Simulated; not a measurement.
# From PBE to G0W0: PtSe2/PtSe2 (aligned bilayer), part 2 of 2

Aim: the quasiparticle gap of PtSe2/PtSe2 (aligned bilayer), starting from PBE.

PBE, then G0W0 on it, plane waves, PAW. Known limits of the many-body steps: not at the basis limit; coarse mesh for a sheet; no spin polarisation; d states lean on the start; no spin-orbit coupling.

So far. Step 3 (Bands along the symmetry lines): The gap is indirect, with the least direct gap 0.44 eV higher.

## (4) One-shot GW

Now the one-shot GW correction: screening in the RPA, then the self-energy of the levels asked for. This step takes PAW set soft_1 files.

This step: G0W0 on PBE, plane waves, PAW; PAW set soft_1.

input.yaml

```yaml
crystal:
  lattice:
    - [3.74, 0.0, 0.0]
    - [-1.87, 3.2389350102, 0.0]
    - [0.0, 0.0, 39.5]
  atoms:
    - { symbol: Pt, position: [0.0, 0.0, 0.4300956978] }
    - { symbol: Se, position: [0.3333333333, 0.6666666667, 0.4630343396] }
    - { symbol: Se, position: [0.6666666667, 0.3333333333, 0.3969395353] }
    - { symbol: Pt, position: [0.3333333333, 0.6666666667, 0.5699043022] }
    - { symbol: Se, position: [0.6666666667, 0.3333333333, 0.6030604647] }
    - { symbol: Se, position: [0.0, 0.0, 0.5369656604] }
  periodic: [true, true, false]
kpoints:
  mp_grid: { grid: [6, 6, 1] }
hamiltonian:
  xc: pbe
  pseudopotentials: { kind: paw, paw: { folder: soft_1 } }
scf:
  occupations: { method: fixed }
  convergence: { dr2_threshold: 1.0e-10 }
gw:
  n_empty_bands: 274
  ecut_chi: 52.0
  qp_bands: [v2, c2]
  qp_kpoints: band_edges
  screening: { model: contour_deformation }
```

Run with:

```sh
> dft run input.yaml --threads 32 --pin off --max-ram 82944MiB --backend cuda --events-out ev --progress --plain --runs-dir out --devices 1 --max-vram 78GiB
```

Numbers of over 12 decimals in the logs are rounded to 6 here.

What it wrote:

```text
GPUs: using 1 of 1 available (devices: 1).
[...]
Crystal: 6 atoms, lattice volume = 478.488 Å³
Basis set: ecut = 420 eV, 9409 PW (Γ)
Bands: 60, of which v1, the nominal top of the filled ones, is band 50 counted from 1 (49 counted from 0)
Symmetry: 12 space group operations
[...]
k-points: 7 of 36
[...]
SCF iter   1: F=—  HF=-46929.683510 eV  |F-HF|=—  |Δ(HF+E_count)|=         —  Δρ=4.11e-2  dr2=8.94e0  ethr=3.10e-3  ⟨swp⟩=6.1  Hψ=1574  notcnv=0  defer=47
[...]
SCF iter   6: F=—  HF=-46928.079593 eV  |F-HF|=—  |Δ(HF+E_count)|=   1.02e-3  Δρ=2.56e-4  dr2=2.77e-4  ethr=9.93e-6  ⟨swp⟩=3.1  Hψ=744  notcnv=0  defer=55
[...]
SCF iter  13: F=—  HF=-46928.079807 eV  |F-HF|=—  |Δ(HF+E_count)|=  7.79e-10  Δρ=1.34e-7  dr2=1.23e-10  ethr=4.69e-12  ⟨swp⟩=2.3  Hψ=515  notcnv=0  defer=55
[...]
SCF iter  15: F=-46928.079807 eV  HF=-46928.079807 eV  |F-HF|=4.37e-10  |Δ(HF+E_count)|=  3.27e-10  Δρ=1.70e-8  dr2=1.75e-12  ethr=1.00e-12  ⟨swp⟩=2.6  Hψ=772  notcnv=0
SCF 1 converged in 15 iterations: F = -46928.079807 eV  dr2 = 1.75e-12
[...]
NSCF: frozen V_eff on 7 k-points
the band table was solved once the SCF had ended and its energy, with any forces and stress, was formed, with the checks that follow a solve (2122 applications of the Hamiltonian). They found nothing against the state; the energy, forces and stress were not computed again (output.eigenvalues in the input reference)
[...]
G₀W₀ screening: q 1/7
[... further progress lines ...]
SCF converged after 15 iterations
Free energy (F): -46928.079807 eV
[...]
Internal energy: -46928.079807 eV  (E = F + TS)
E sigma→0 (E₀):  -46928.079807 eV
Fermi energy:    -5.233398 eV
[...]
--- Band table (eV; the first three rows and the last of 7) ---
  k-point 0: bands = [... 46 lower, -5.8349, -5.6921, -5.6921, -5.4863, -2.8478, -2.8478, -2.7213, -2.7213, ... 2 higher]
  k-point 1: bands = [... 46 lower, -5.9165, -5.8766, -5.7512, -5.2334, -4.1249, -3.8309, -3.1989, -2.9889, ... 2 higher]
  k-point 2: bands = [... 46 lower, -6.6730, -6.5180, -6.4628, -6.0713, -4.2025, -3.5029, -3.2924, -2.9840, ... 2 higher]
  k-point 6: bands = [... 46 lower, -6.7428, -6.6488, -6.6374, -6.6374, -4.2959, -3.9352, -3.9352, -3.5708, ... 4 higher]
  ° read free of the cell's end (the report's vacuum.weakly_bound_levels)
  °? not known for the slab's own: over its row's bound_up_to_ev there, or no deeper under its free states than its continued_xc_part_ev in size
--- G₀W₀: contour deformation, 7 samples at zero and on the imaginary axis and 1 off it, 36 q-points, 274 empty bands' worth ---
  eigenvalues of the whole cell's RPA ε∞ on this k-mesh (on a slab, of 1 + 4πα/V) = 1.2464, 6.4132, 6.4132; static W/v taken at q = 0 is 0.329590
  gw.qp_kpoints: band_edges: 6 of 7 stored k-points solved, in 1 pass; an edge of the gap read off the rows below is read off those points alone
    valence top: of the k-points left out ik 3 came nearest to being solved in a further pass, in band 50 (counted from 1, as in the quasiparticle table): it holds the edge there only if its correction is more favourable than any solved in that band by at least 1.612 eV; those differ by 0.102 eV
    conduction bottom: of the k-points left out ik 3 came nearest to being solved in a further pass, in band 51 (counted from 1, as in the quasiparticle table): it holds the edge there only if its correction is more favourable than any solved in that band by at least 0.699 eV; those differ by 0.119 eV
    ik  band        ε_KS         Σx   Σc(E_QP)       V_xc       Z   E_QP_lin       E_QP  E_QP is
     0    49     -5.6921   -17.6715     1.6167   -16.1032  0.7175    -5.6437    -5.6436  root
     0    50     -5.4863   -16.5219     1.3443   -15.2038  0.7154    -5.4602    -5.4602  root
     0    51     -2.8478   -17.0962    -2.6965   -20.5156  0.6876    -2.0928    -2.1249  root
     0    52     -2.8478   -17.0962    -2.6965   -20.5156  0.6876    -2.0928    -2.1249  root
     1    49     -5.7512   -19.4876     2.0344   -17.5035  0.7171    -5.7010    -5.7009  root
     1    50     -5.2334   -18.9181     1.6656   -17.3475  0.7192    -5.1387    -5.1384  root
     1    51     -4.1249   -16.1887    -2.2538   -19.0721  0.7259    -3.4768    -3.4954  root
     1    52     -3.8309   -16.2705    -2.3732   -19.2954  0.7180    -3.1536    -3.1791  root
     2    49     -6.4628   -21.0382     2.7936   -18.2221  0.6901    -6.4854    -6.4853  root
     2    50     -6.0713   -19.6055     2.3435   -17.2550  0.7036    -6.0784    -6.0784  root
     2    51     -4.2025   -16.9309    -2.3098   -19.9049  0.7209    -3.5172    -3.5383  root
     2    52     -3.5029   -16.2274    -2.6858   -19.5866  0.6965    -2.8063    -2.8296  root
     4    49     -5.8241   -18.4675     2.0202   -16.4327  0.7089    -5.8387    -5.8387  root
     4    50     -5.6478   -20.3463     2.1935   -18.2080  0.7144    -5.5928    -5.5926  root
     4    51     -4.1691   -15.4762    -2.4135   -18.5014  0.7232    -3.5398    -3.5573  root
     4    52     -4.0553   -16.5033    -2.4979   -19.6921  0.7196    -3.3398    -3.3644  root
     5    49     -6.3864   -22.7437     3.0674   -19.6836  0.6977    -6.3791    -6.3791  root
     5    50     -6.2678   -21.6150     2.8022   -18.8167  0.7029    -6.2639    -6.2639  root
     5    51     -4.1914   -15.7533    -2.4135   -18.7780  0.7215    -3.5626    -3.5801  root
     5    52     -3.7188   -16.4678    -2.8009   -19.9717  0.7082    -2.9860    -3.0159  root
     6    49     -6.6374   -24.7721     3.6180   -21.1786  0.6936    -6.6129    -6.6128  root
     6    50     -6.6374   -24.7721     3.6180   -21.1786  0.6936    -6.6129    -6.6128  root
     6    51     -4.2959   -15.3204    -2.5604   -18.4845  0.7218    -3.6757    -3.6923  root
     6    52     -3.9352   -15.9029    -2.7156   -19.2892  0.7128    -3.2377    -3.2645  root
```

Elapsed: 7.8 s, on 1 × NVIDIA GB200 (shared by 2 runs) with 32 threads of Arm Neoverse V2, shared host; peak memory 1.6 GiB; 23 s of CPU time.

Numbers from this step:

- bands summed: 324
- plane waves in the screening matrix: 395
- q-points in the mesh: 36
- G0W0 gap on the mesh: 1.446 eV
- k of the valence top: 0, 0.1667, 0
- k of the conduction bottom: 0.3333, 0.3333, 0
- starting gap on the mesh: 0.9375 eV
- Z at the valence top: 0.7192
- Z at the conduction bottom: 0.7218
- least direct G0W0 gap on the computed points: 1.643 eV

The gap on the mesh goes from 0.94 eV to 1.45 eV, a correction of +0.51 eV. Between the two edge states, bare exchange in place of the xc potential would open the gap by 4.73 eV, and correlation takes back 4.23 eV. The start differs from the 0.63 eV found before because this mesh misses an edge.

Limits: finite bands, cutoff and mesh; coarse mesh for a sheet; no spin polarisation; d states lean on the start; no spin-orbit coupling. v1 is the top filled band, c1 the lowest empty one. Levels before and after the correction, in eV, zero at the valence-band top of each column:

```tsv
	conduction bottom	valence top
Kohn-Sham	0.94	0.00
G0W0	1.45	0.00
```

```tsv
	level	occupation	energy (eV)
Kohn-Sham	(0 0.167 0) v2	2	-0.518
Kohn-Sham	(0 0.167 0) v1	2	0.000
Kohn-Sham	(0 0.167 0) c1	0	1.108
Kohn-Sham	(0 0.167 0) c2	0	1.403
Kohn-Sham	(0.333 0.333 0) v2-v1	2	-1.404
Kohn-Sham	(0.333 0.333 0) c1	0	0.937
Kohn-Sham	(0.333 0.333 0) c2	0	1.298
G0W0	(0 0.167 0) v2	2	-0.562
G0W0	(0 0.167 0) v1	2	0.000
G0W0	(0 0.167 0) c1	0	1.643
G0W0	(0 0.167 0) c2	0	1.959
G0W0	(0.333 0.333 0) v2-v1	2	-1.474
G0W0	(0.333 0.333 0) c1	0	1.446
G0W0	(0.333 0.333 0) c2	0	1.874
```

The parts of the quasiparticle energy at the two band edges (eV; QP = start + Σx + Σc − Vxc):

```tsv
run	edge	start	Σx	Σc	Vxc	Z	QP
G0W0	valence top	-5.23	-18.92	1.67	-17.35	0.72	-5.14
G0W0	conduction bottom	-4.30	-15.32	-2.56	-18.48	0.72	-3.69
```

## (5) Spin-orbit coupling

Spin-orbit coupling can split or shift the edges; a non-collinear run measures by how much.

This step: DFT, PBE with spin-orbit coupling, plane waves, PAW; PAW set soft_1.

Edit input.yaml of step 4 so:

```diff
@@ -15,13 +15,23 @@
   mp_grid: { grid: [6, 6, 1] }
+  band_path:
+    path:
+      - [0.0, 0.0, 0.0]
+      - [0.5, 0.0, 0.0]
+      - [0.3333333333, 0.3333333333, 0.0]
+      - [0.0666666667, 0.0666666667, 0.0]
+      - [0.25, 0.0, 0.0]
+      - [0.2, 0.0, 0.0]
+    npoints: 1
 hamiltonian:
   xc: pbe
-  pseudopotentials: { kind: paw, paw: { folder: soft_1 } }
+  pseudopotentials: { kind: paw_fr, paw: { folder: soft_1 } }
 scf:
-  occupations: { method: fixed }
-  convergence: { dr2_threshold: 1.0e-10 }
-gw:
-  n_empty_bands: 274
-  ecut_chi: 52.0
-  qp_bands: [v2, c2]
-  qp_kpoints: band_edges
-  screening: { model: contour_deformation }
+  occupations: { method: fermi_dirac, width: 0.02 }
+  n_extra_bands: 12
+magnetization:
+  noncollinear: true
+  spin_orbit: true
+output:
+  eigenvalues: true
+  forces: true
+  stress: true
```

What it wrote:

```text
[...]
GPUs: using 1 of 1 available (devices: 1).
[...]
non-collinear run that drives no moment, with spin-orbit: no starting moment large enough to seed its density (crystal.atoms[].spin), no starting occupations that ask for one, no magnetisation constraint and no magnetic field, so the semilocal B_xc is pinned to zero
[...]
Crystal: 6 atoms, lattice volume = 478.488 Å³
Basis set: ecut = 420 eV, 9409 PW (Γ), exchange–correlation on 50×50×540 points (8 copies of the dense FFT grid, shifted against one another)
Bands: 112, of which v1, the nominal top of the filled ones, is band 100 counted from 1 (99 counted from 0)
Symmetry: 12 space group operations + 12 with time reversal
[...]
k-points: 7 of 36
Projection manifold: j_resolved (fully-relativistic pseudo-atomic orbitals)
[...]
SCF iter   1: F=—  HF=-46999.911752 eV  |F-HF|=—  |Δ(HF+E_count)|=         —  Δρ=4.28e-2  dr2=1.02e1  dr2_m=0.00e0 (ungated)  ethr=3.10e-3  |M|=0.00e0 ∫|m|=0.00e0 μB  |m|>n=0.0e0 m-floor=0.0e0 τ_xc=0.0e0  β_m=0.30  ⟨swp⟩=15.3  Hψ=2600  notcnv=0
[...]
spin=Noncollinear: Resta preconditioning applied to the charge; magnetization (m_x, m_y, m_z) channels mix plain (no charge-response kernel on spin).
SCF iter   2: F=—  HF=-46998.132379 eV  |F-HF|=—  |Δ(HF+E_count)|=    1.78e0  Δρ=1.52e-2  dr2=4.93e-1  dr2_m=0.00e0 (ungated)  ethr=3.10e-3  |M|=0.00e0 ∫|m|=0.00e0 μB  |m|>n=0.0e0 m-floor=0.0e0 τ_xc=0.0e0  β_m=0.31  ⟨swp⟩=3.4  Hψ=969  notcnv=0  defer=28
[...]
SCF iter   6: F=—  HF=-46998.056599 eV  |F-HF|=—  |Δ(HF+E_count)|=   2.47e-4  Δρ=2.70e-4  dr2=6.03e-4  dr2_m=0.00e0 (ungated)  ethr=9.19e-6  |M|=0.00e0 ∫|m|=0.00e0 μB  |m|>n=0.0e0 m-floor=0.0e0 τ_xc=0.0e0  β_m=0.64  ⟨swp⟩=3.0  Hψ=646  notcnv=0  defer=28
[...]
SCF 1 converged in 10 iterations: F = -46998.055495 eV  dr2 = 2.31e-8
[...]
SCF converged after 10 iterations
[...]
--- Band table (eV; the first three rows and the last of 7) ---
[...]
```

Elapsed: 2.3 s, on 1 × NVIDIA GB200 (shared by 2 runs) with 32 threads; peak memory 1.3 GiB; 11 s of CPU time.

This step gave:

```yaml
gap: 0.6184 eV
valence_top_at: k = (0.067, 0.067, 0.000)
conduction_bottom_at: k = (0.250, 0.000, 0.000)
least_direct_gap: 1.012 eV
cell_height: 39.5 Å
thickness_between_outer_atoms: 8.142 Å
ionisation_potential_top_face: 5.103 eV
electron_affinity_top_face: 4.485 eV
```

The gap stands −0.01 eV against PBE.

With spin-orbit coupling the PBE gap goes from 0.632 eV to 0.618 eV, a change of −0.013 eV, read at the same corners and edge points and on the mesh. Added to the G0W0 gap, 1.446 eV, it gives 1.433 eV.

## (6) What came out

```json
{
 "PBE gap": "0.63 eV, indirect",
 "G0W0 gap on the mesh": "1.45 eV, from k = (0.000, 0.167, 0.000) to k = (0.333, 0.333, 0.000)",
 "with the spin-orbit change": "1.43 eV",
 "GW settings": "6×6×1 mesh, 274 empty bands, screening to 52 eV, PAW set soft_1 files",
 "known limits": "not at the basis limit; coarse mesh for a sheet; no spin polarisation; d states lean on the start"
}
```

**Reading.** The starting gap on the GW mesh lies 0.31 eV above that of the first step, which used other files or more points, so the gap over the zone is lower by roughly that much. The correction moves the gap on the mesh from 0.94 eV to 1.45 eV (+0.51 eV): the valence edge shifts by +0.09 eV and the conduction edge by +0.60 eV on the run's own scale; in a sheet such absolute shifts are far from their band limit. Z is 0.72 and 0.72 at the edges, as usual for well-defined quasiparticles. The GW step took 7.8 s, about 4.5 times the 1.7 s of the PBE step. Bands and cutoff are finite, so the gap is not at the basis limit. The miss can reach some tenths of an eV and take either sign; the mesh is an error of its own. The mesh in the plane is coarse for a sheet; gap and any exciton binding can still move on denser ones. The runs have no spin polarisation. For a closed low-spin shell that is the natural state; where a d or f shell is open it is a constraint, and the gap is then not the crystal's own. With d states at the gap, one-shot GW leans hard on its start.

[Paths, hosts, dates, memory and timing lines, banners, echoed tables and standing remarks are left out of the program output.]

[Logs are printed without paths, hosts, clocks, repeated set-up lines and the standing remarks that a program may print on its own settings, such as how far it seeks lower states.]

[Runs of the session that timed out or met a known fault of the program may be left out.]

[Cells called generated may have been cut or substituted from an entry of the Crystallography Open Database or the Materials Project.]

[Hosts, paths, dates, database ids (printed as entryN), source tags and the programs' standing remarks are cut or masked in the printed files.]
